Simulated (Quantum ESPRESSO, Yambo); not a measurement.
# Quasiparticle gap of InSe (GaSe-type monolayer) in Yambo, part 3 of 3

Aim: the G0W0 gap of InSe (GaSe-type monolayer) on PBE, step by step.

Quantum ESPRESSO 7.5 and Yambo 5.3.0; PBE and many-body steps on it, plane waves. Known limits of the many-body steps: not at the basis limit; no spin-orbit coupling.

So far. Step 3 (Bands along the symmetry lines): The gap is 1.393 eV, −0.008 eV from the run before at this level. Step 4 (Empty states on the mesh, 6×6×1 mesh, 100 bands): On this mesh the gap is 1.399 eV.

### 6. Screening and self-energy, 6×6×1 mesh, 100 bands, screening to 68 eV

G0W0 replaces the xc potential by the self-energy, built once from these orbitals. Only a window of levels is corrected, while the sums run over the empty bands that the input names.

This step: G0W0 on PBE, plane waves, norm-conserving pseudopotentials.

gw1.in reads:

```
HF_and_locXC
gw0
dyson
ppa
em1d
rim_cut
rim_w
RandQpts= 3000000
RandGvec= 100 RL
CUTGeo= "slab z"
RandGvecW= 9 RL
EXXRLvcs= 104 Ry
VXCRLvcs= 416 Ry
Chimod= "HARTREE"
% BndsRnXp
 1 | 100 |
%
NGsBlkXp= 5 Ry
% LongDrXp
 1 | 1 | 0 |
%
% GbndRnge
 1 | 100 |
%
DysSolver= "n"
ExtendOut
PPAPntXp= 27.21138 eV
% QPkrange
 1 | 7 | 37 | 51 |
%
```

The run is started by

```
$ OMP_NUM_THREADS=1 mpirun -n 4 yambo -F gw1.in -J gw1 -C gw1 > gw1.log
```

Output:

```text
 Yambo, version 5.3.0

 [02] CORE Variables Setup
 =========================

  [... cell, symmetries and grids as in the set-up ...]

  [02.05] Energies & Occupations
  ==============================

  [X] === General ===
  [X] Electronic Temperature                        :  0.000000  0.000000 [eV K]
  [X] Bosonic    Temperature                        :  0.000000  0.000000 [eV K]
  [X] Finite Temperature mode                       : no
  [X] El. density                                   :  0.32755E+24 [cm-3]
  [X] Fermi Level                                   :  0.101469 [eV]

  [X] === Gaps and Widths ===
  [X] Conduction Band Min                           :  1.399258 [eV]
  [X] Valence Band Max                              :  0.000000 [eV]
  [X] Filled Bands                                  :   45
  [X] Empty Bands                                   :   46  100
  [X] Direct Gap                                    :  1.464548 [eV]
  [X] Direct Gap localized at k                     :  1
  [X] Indirect Gap                                  :  1.399258 [eV]
  [X] Indirect Gap between kpts                     :  2  1
  [X] Last valence band width                       :  1.071042 [eV]
  [X] 1st conduction band width                     :  1.444195 [eV]

 [03] Transferred momenta grid and indexing
 ==========================================

 IBZ Q-points                                      :   7
 BZ  Q-points                                      :   36

 K/Q-points units:
 rlu = crystal or reduced units; cc = cartesian coordinates; iku = interal k-units

 Q [1]          [rlu]:  0.000000  0.000000  0.000000
 Q [2]          [rlu]: -0.11265E-16  0.16667       0.0000
 Q [3]          [rlu]: -0.22530E-16  0.33333       0.0000
 Q [4]          [rlu]:  0.33796E-16 -0.50000       0.0000
 Q [5]          [rlu]:  0.166667  0.166667  0.000000
 Q [6]          [rlu]:  0.166667  0.333333  0.000000
 Q [7]          [rlu]:  0.333333  0.333333  0.000000

 [04] Coloumb potential Random Integration (RIM)
 ===============================================

 Performing RIM of v_slab

  [04.01] RIM initialization
  ==========================

  * Diagonal components only detected *

  8 x (sBL volume)        :  0.029728 [a.u.]
  sBZ random points       :  3000000
  Points outside the sBZ  :  24001124
  RL volume               :  0.133775 [a.u.]
  Integrated volume       :  0.133768 [a.u.]

  [04.02] RIM integrals
  =====================

  Gamma point sphere radius             :  0.036767 [a.u.]
  Points outside the sphere             :  2398760
  [Int_sBZ(q=0) 1/q^2]*(Vol_sBZ)^(-1/3) =:  7.586959
                                 should be <:  7.795600

  Summary of Coulomb integrals for non-metallic bands |Q|[au] RIM/Bare

  Q [1] 0.100000E-4 0.973236 * Q [2] 0.156587 1.047479
  Q [5] 0.271217 1.036787 * Q [3] 0.313175 1.030604
  Q [6] 0.414291 1.019290 * Q [4] 0.469762 1.015467
  Q [7] 0.542435 1.011470
  Non-periodic chartesian directions : none
  Optical renormalization            :  35.90480 [au]
  Polarizability dimension           : length

 [05] Coloumb potential CutOffslab
 =================================

 Cut directionsZ
 Slab Cutoff:Z
 Symmetry test passed : yes

 [06] Dipoles
 ============

  [06.01] Setup: observables and procedures
  =========================================

  [WARNING] [x,Vnl] slows the Dipoles computation. To neglect it rename the ns.kb_pp file

 [07] Dynamic Dielectric Matrix (PPA)
 ====================================

 [WR./gw1//ndb.pp]---------------------------------------------------------------
  Brillouin Zone Q/K grids (IBZ/BZ)                :    7   36    7   36
  RL vectors                                       :   38697 [WF]
  Coulomb cutoff potential                         : slab z
  Electronic Temperature                           :  0.000000 [K]
  Bosonic    Temperature                           :  0.000000 [K]
  PPA    diel. fun.  energies                      : Perdew, Burke & Ernzerhof(X)+Perdew, Burke & Ernzerhof(C)
  wavefunctions                                    : Perdew, Burke & Ernzerhof(X)+Perdew, Burke & Ernzerhof(C)
  Global Gauge                                     : length
  X matrix size                                    :   355
  X band range                                     :    1  100
  X e/h energy range                               : -1.000000 -1.000000 [eV]
  X Time ordering                                  : R
  X Hxc Kernel                                     : HARTREE
  X Drude frequency                                :  0.000000  0.000000
  X poles                                          :  100.0000 [o/o]
  RL vectors in the sum                            :   38697
  [r,Vnl] included                                 : yes
  Field direction                                  :  0.707107E-5  0.707107E-5   0.00000
  BZ energy Double Grid                            : no
  BZ energy DbGd points                            : 0
  BZ Q point size factor                           : -1.000000
  X Optical Averaged directions                    : none

 [08] Local Exchange-Correlation + Non-Local Fock
 ================================================

 [VXC] Plane waves :  265655
 [EXS] Plane waves :   33273

 QP @ state[ 1 ] K range:   1   7
 QP @ state[ 1 ] b range:   37   51

 [xc] Functional : Perdew, Burke & Ernzerhof(X)+Perdew, Burke & Ernzerhof(C)
 [xc] LIBXC used to calculate xc functional
  PP Number of Atomic Species                      :  2
  NLCC RL compoments                               :  265655
  PP Number of Atomic Species                      :  2
  NLCC RL compoments                               :  265655

 [xc] E_xc :  -83.40855 [Ha]
      E_xc :  -166.8171 [Ry]

  Local XC kind (lXC) : Perdew, Burke & Ernzerhof(X)+Perdew, Burke & Ernzerhof(C)
  Non-Local XC kind (nlXC) : Hartree-Fock

  Corrections @ K [1] :  [eV]
 <37|nlXC|37> = -22.79931 -0.20641E-16 <37|lXC|37> = -15.24467  0.000000
 <38|nlXC|38> = -23.66722 -0.63109E-17 <38|lXC|38> = -16.11084  0.000000
 <39|nlXC|39> = -15.47875 -0.24486E-16 <39|lXC|39> = -11.37299  0.000000
 <40|nlXC|40> = -16.00840 -0.62755E-17 <40|lXC|40> = -12.84589 -0.75527E-15
 <41|nlXC|41> = -16.66087  0.13236E-16 <41|lXC|41> = -14.37110  0.75527E-15
 <42|nlXC|42> = -16.66086 -0.47163E-17 <42|lXC|42> = -14.37107 -0.37763E-15
 <43|nlXC|43> = -16.76038  0.56439E-17 <43|lXC|43> = -14.51083  0.000000
 <44|nlXC|44> = -16.76034 -0.31982E-17 <44|lXC|44> = -14.51081  0.000000
 <45|nlXC|45> = -14.45597  0.12460E-16 <45|lXC|45> = -12.49853 -0.75527E-15
 <46|nlXC|46> = -9.125241  0.39465E-18 <46|lXC|46> = -12.19406  0.75527E-15
[...]
Corrections @ K [2] :  [eV]
[...]
Corrections @ K [3] :  [eV]
[...]
Corrections @ K [4] :  [eV]
[...]
Corrections @ K [5] :  [eV]
[...]
Corrections @ K [6] :  [eV]
[...]
Corrections @ K [7] :  [eV]
[...]
<47|nlXC|47> = -9.282816 -0.16703E-17 <47|lXC|47> = -13.33669  0.000000
 <48|nlXC|48> = -6.327199  0.56501E-18 <48|lXC|48> = -10.30810  0.000000
 <49|nlXC|49> = -5.333406  0.23398E-17 <49|lXC|49> = -9.605291  0.18882E-15
 <50|nlXC|50> = -7.954688 -0.12468E-17 <50|lXC|50> = -13.17959  0.000000
 <51|nlXC|51> = -5.467225 -0.60616E-18 <51|lXC|51> = -10.44612  0.000000

  [08.01] Hartree-Fock occupations report
  =======================================

  [Hartree-Fock] === General ===
  [Hartree-Fock] Electronic Temperature             :  0.000000  0.000000 [eV K]
  [Hartree-Fock] Bosonic    Temperature             :  0.000000  0.000000 [eV K]
  [Hartree-Fock] Finite Temperature mode            : no
  [Hartree-Fock] El. density                        :  0.32755E+24 [cm-3]
  [Hartree-Fock] Fermi Level                        :  0.101469 [eV]

  [Hartree-Fock] === Gaps and Widths ===
  [Hartree-Fock] Conduction Band Min                :  4.468077 [eV]
  [Hartree-Fock] Valence Band Max                   : -1.949181 [eV]
  [Hartree-Fock] Filled Bands                       :   45
  [Hartree-Fock] Empty Bands                        :   46  100
  [Hartree-Fock] Direct Gap                         :  6.490810 [eV]
  [Hartree-Fock] Direct Gap localized at k          :  1
  [Hartree-Fock] Indirect Gap                       :  6.417259 [eV]
  [Hartree-Fock] Indirect Gap between kpts          :  2  1
  [Hartree-Fock] Last valence band width            :  1.183580 [eV]
  [Hartree-Fock] 1st conduction band width          :  2.288205 [eV]

 [09] Dyson equation: Newton solver
 ==================================

  [09.01] RIM-W interpolation
  ===========================

  [WARNING] RIM-W works only for 2D semiconductors with slab cutoff
  Found compatible q grid: 2D
  q_min[ 1 ]:  0.16667      0.57297E-12   0.0000     [rlu]
   0.166667  0.083333  0.000000 [iku]
  q_min[ 2 ]:  0.11265E-16  0.16667       0.0000     [rlu]
  -0.94190E-11  0.16667       0.0000     [iku]
  G-vectors :   9
  G-vectors loaded:   63
  Number of interpolated frequencies:  2

  Evaluating coefficients q = 0
  Evaluating coefficients q = 0

  [09.02] RIM-W integrals
  =======================

  8 x (sBL volume)        :  0.029728 [a.u.]
  sBZ random points       :  3000000
  Points outside the sBZ  :  24001124
  RL volume               :  0.133775 [a.u.]
  Integrated volume       :  0.133768 [a.u.]

  [09.03] RIM integrals
  =====================

  Comparison between head Wc = W - v averages: < Wc > [au] RIM-W/RIM

   < -Wc [Q = 1] > 0.274781E-1 0.324363E-4 * < -Wc [Q = 2] > 0.004402 0.004243
   < -Wc [Q = 3] > 0.826640E-3 0.812508E-3 * < -Wc [Q = 4] > 0.287759E-3 0.284905E-3
   < -Wc [Q = 5] > 0.001193 0.001170 * < -Wc [Q = 6] > 0.407413E-3 0.403871E-3
   < -Wc [Q = 7] > 0.198743E-3 0.197887E-3

  Comparison between head Wc = W - v averages: < Wc > [au] RIM-W/RIM

   < -Wc [G = 1,G`=0] > 0.274781E-1 0.324363E-4 * < -Wc [G = 2,G`=0] >-0.001769 0.000000
   < -Wc [G = 3,G`=0] >-0.001769 0.000000 * < -Wc [G = 4,G`=0] >-0.796698E-4  0.00000
   < -Wc [G = 5,G`=0] >-0.796698E-4  0.00000 * < -Wc [G = 6,G`=0] > 0.180999E-3  0.00000
   < -Wc [G = 7,G`=0] > 0.180999E-3  0.00000 * < -Wc [G = 8,G`=0] >-0.143332E-4  0.00000
   < -Wc [G = 9,G`=0] >-0.143332E-4  0.00000

 [10] G0W0 (W PPA)
 =================

 [  GW  ] Bands range     :    1  100
 [GW/PPA] G damping       :  0.100000 [eV]

 QP @ state[ 1 ] K range:   1   7
 QP @ state[ 1 ] b range:   37   51

  Sc/G bands                                       :    1  100
  Sc/G damping                                     :  0.100000 ev
  Sc bands terminator                              : no
  Sx RL components                                 :   33273

  QP @ state[ 1 ] K range                          :   1   7
  QP @ state[ 1 ] b range                          :   37   51
  GF energies kind                                 : Perdew, Burke & Ernzerhof(X)+Perdew, Burke & Ernzerhof(C)
  GF WF`s kind                                     : Perdew, Burke & Ernzerhof(X)+Perdew, Burke & Ernzerhof(C)
  Xs energies kind                                 : Perdew, Burke & Ernzerhof(X)+Perdew, Burke & Ernzerhof(C)
  Xs WF`s kind                                     : Perdew, Burke & Ernzerhof(X)+Perdew, Burke & Ernzerhof(C)

 [14] Game Over & Game summary
```

Numbers from this step:

```
G0W0 gap on the mesh                         : 2.751 eV
starting gap on the mesh                     : 1.399 eV
k of the valence top                         : 0, 0.1667, 0
k of the conduction bottom                   : 0, 0, 0
least direct G0W0 gap on the computed points : 2.845 eV
Z at the valence top                         : 0.7718
Z at the conduction bottom                   : 0.7879
```

The gap on the mesh goes from 1.40 eV to 2.75 eV, a correction of +1.35 eV.

Limits: finite bands, cutoff and mesh; no spin-orbit coupling. v1 is the top filled band, c1 the lowest empty one. The levels before and after the correction (eV, zero at the valence-band top of each column):

```csv
,conduction bottom,valence top
Kohn-Sham,1.40,0.00
G0W0,2.75,0.00
```

```csv
,level,energy (eV)
Kohn-Sham,Γ v3-v2,-0.518
Kohn-Sham,Γ v1,-0.065
Kohn-Sham,Γ c1,1.399
Kohn-Sham,Γ c2,2.615
Kohn-Sham,Γ c3,4.877
Kohn-Sham,(0 0.167 0) v3,-0.881
Kohn-Sham,(0 0.167 0) v2,-0.776
Kohn-Sham,(0 0.167 0) v1,0.000
Kohn-Sham,(0 0.167 0) c1,2.309
Kohn-Sham,(0 0.167 0) c2,3.320
Kohn-Sham,(0 0.167 0) c3,4.204
G0W0,Γ v3-v2,-0.358
G0W0,Γ v1,-0.093
G0W0,Γ c1,2.751
G0W0,Γ c2,3.938
G0W0,Γ c3,6.418
G0W0,(0 0.167 0) v3,-0.791
G0W0,(0 0.167 0) v2,-0.665
G0W0,(0 0.167 0) v1,0.000
G0W0,(0 0.167 0) c1,3.884
G0W0,(0 0.167 0) c2,4.658
G0W0,(0 0.167 0) c3,5.644
```

### 7. Where the time went

Times are wall times on the hardware named with each run, good to a factor of about two.

```csv
step,time,memory (GiB)
ground state,2 min,1.7
bands along the symmetry lines,61 s,1.3
empty states on the mesh,41 s,1.8
```

### 8. What came out

| Quantity | Value |
| --- | --- |
| PBE gap | 1.39 eV, indirect |
| G0W0 gap on the mesh | 2.75 eV |
| GW settings | 6×6×1 mesh, 100 bands, screening to 68 eV, Godby-Needs plasmon pole |
| known limits | not at the basis limit; no spin-orbit coupling |

What this shows: G0W0 moves the gap on the mesh from 1.40 eV to 2.75 eV (+1.35 eV), with Z of 0.77 and 0.79 at the edges. The dearest step here is «screening and self-energy». Against experiment, by G0W0@PBE: the direct gap of 2.84 eV lies +0.005 eV from the measured 2.84 ± 0.05 eV (exciton, 300 K, 2019). An exciton line or allowed optical edge lies below the quasiparticle gap by the binding energy; a forbidden edge can push the onset above it. The computed sheet is free-standing; a substrate or cover screens it further and lowers both gap and binding, while the exciton line moves little. The calculation has static nuclei and no excitons; a measured gap holds zero-point and thermal motion, which mostly lowers it. Bands and cutoff are finite, so the gap is not at the basis limit. The miss can reach some tenths of an eV and take either sign; the mesh is an error of its own. The many-body steps are scalar-relativistic: spin-orbit coupling is not in them.

[Paths, hosts, dates, memory and timing lines, banners, echoed tables and standing remarks are left out of the program output.]

[Logs are printed without paths, hosts, clocks, repeated set-up lines and the standing remarks that a program may print on its own settings, such as how far it seeks lower states.]

[Runs of the session that timed out or met a known fault of the program may be left out.]

[Hosts, paths, dates, database ids (printed as entryN), source tags and the programs' standing remarks are cut or masked in the printed files.]
